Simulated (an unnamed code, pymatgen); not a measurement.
# Indexing a powder pattern

The list is the powder pattern of one crystalline phase, taken with Cu Kα1 X-rays, λ = 1.54056 Å. It contains Cd and Ga. Its calculated density is 7.07 g/cm³.

Simulated with pymatgen: kinematic powder X-ray diffraction, neutral independent atoms without anomalous dispersion, Lorentz-polarisation factor of an unpolarised beam without monochromator; isotropic B of 0.51 Å² (Cd) and 0.64 Å² (Ga). Listed are lines of intensity 0.1 or more between 0° and 70°.

```tsv
2θ (°)	d (Å)	I
16.783	5.2781	2.6
23.877	3.7236	1.2
25.048	3.5522	0.1
33.525	2.6709	98.5
33.940	2.6391	18.2
34.878	2.5702	100.0
36.416	2.4652	17.8
39.707	2.2681	37.0
40.382	2.2317	24.4
42.778	2.1121	36.4
46.001	1.9713	12.6
46.259	1.9609	0.4
48.111	1.8897	17.1
49.792	1.8298	0.7
51.404	1.7761	4.8
51.929	1.7594	12.5
52.797	1.7325	4.2
53.087	1.7237	0.2
55.694	1.6490	7.9
56.805	1.6194	1.1
57.403	1.6039	8.5
57.436	1.6031	7.0
59.781	1.5457	19.9
60.041	1.5396	3.9
62.846	1.4775	4.2
64.619	1.4412	8.2
65.383	1.4261	17.9
66.850	1.3984	0.8
68.756	1.3642	3.7
69.034	1.3594	3.6
69.474	1.3518	9.4
```

**Task.** Index the lines, give the cell and say what the absences tell of the space group.

A cell with orthorhombic axes accounts for every line: 1/d² = h²/a² + k²/b² + l²/c². Least squares over the listed lines gives 1/a² = 0.056041, 1/b² = 0.019813 and 1/c² = 0.016082 Å⁻².

```
2θ (°)  1/d² obs  hkl  1/d² calc
16.783   0.03589  011    0.03590
23.877   0.07212  101    0.07212
25.048   0.07925  020    0.07925
33.525   0.14019  112    0.14018
33.940   0.14358  022    0.14358
34.878   0.15137  121    0.15137
36.416   0.16456  013    0.16456
39.707   0.19439  031    0.19440
40.382   0.20078  103    0.20078
42.778   0.22417  200    0.22416
46.001   0.25732  004    0.25732
46.259   0.26006  211    0.26006
48.111   0.28004  123    0.28003
49.792   0.29868  132    0.29868
```

(The table shows the first 14 lines; the rest index alike.) Cell: a = 4.2242 Å, b = 7.1044 Å, c = 7.8854 Å; volume 236.6 Å³. The axes may be named in another order, which changes the symbols below.

All indices obey h+k+l=2n, so the lattice is body-centred (I). Further conditions: hk0: k=2n (conditions on zones mark glide planes, those on rows screw axes). Absences alone leave I2mb, Im2a, Imma and Immb; intensities must choose among them.

The cell's mass is ρV/1.6605 = 1007 u, which 4 × CdGa2 (251.86 u each) matches.

Structure used (CdGa2, Imma (no. 74)):

```
site  atom    x       y       z
  4e    Cd  1/2     1/4  0.4151
  8h    Ga    0  0.9407  0.3466
```

A made-up structure: cell and coordinates come from a PBEsol relaxation of a made-up starting structure.

What the underlying runs cost (CdGa2), all on 4 threads of Intel Xeon 6975P-C (Granite Rapids), shared host:

| program | run | level | atoms | k-mesh | cutoff | wall time |
| --- | --- | --- | --- | --- | --- | --- |
| pymatgen | X-ray powder pattern | – | – | – | – | 1.7 s |
| unnamed code | cell relaxation | PBEsol | 6 | 7×7×7 | 420 eV | 52 s |

[Logs are printed without paths, hosts, clocks, repeated set-up lines and the standing remarks that a program may print on its own settings, such as how far it seeks lower states.]

[A formula made up here can match a known compound.]
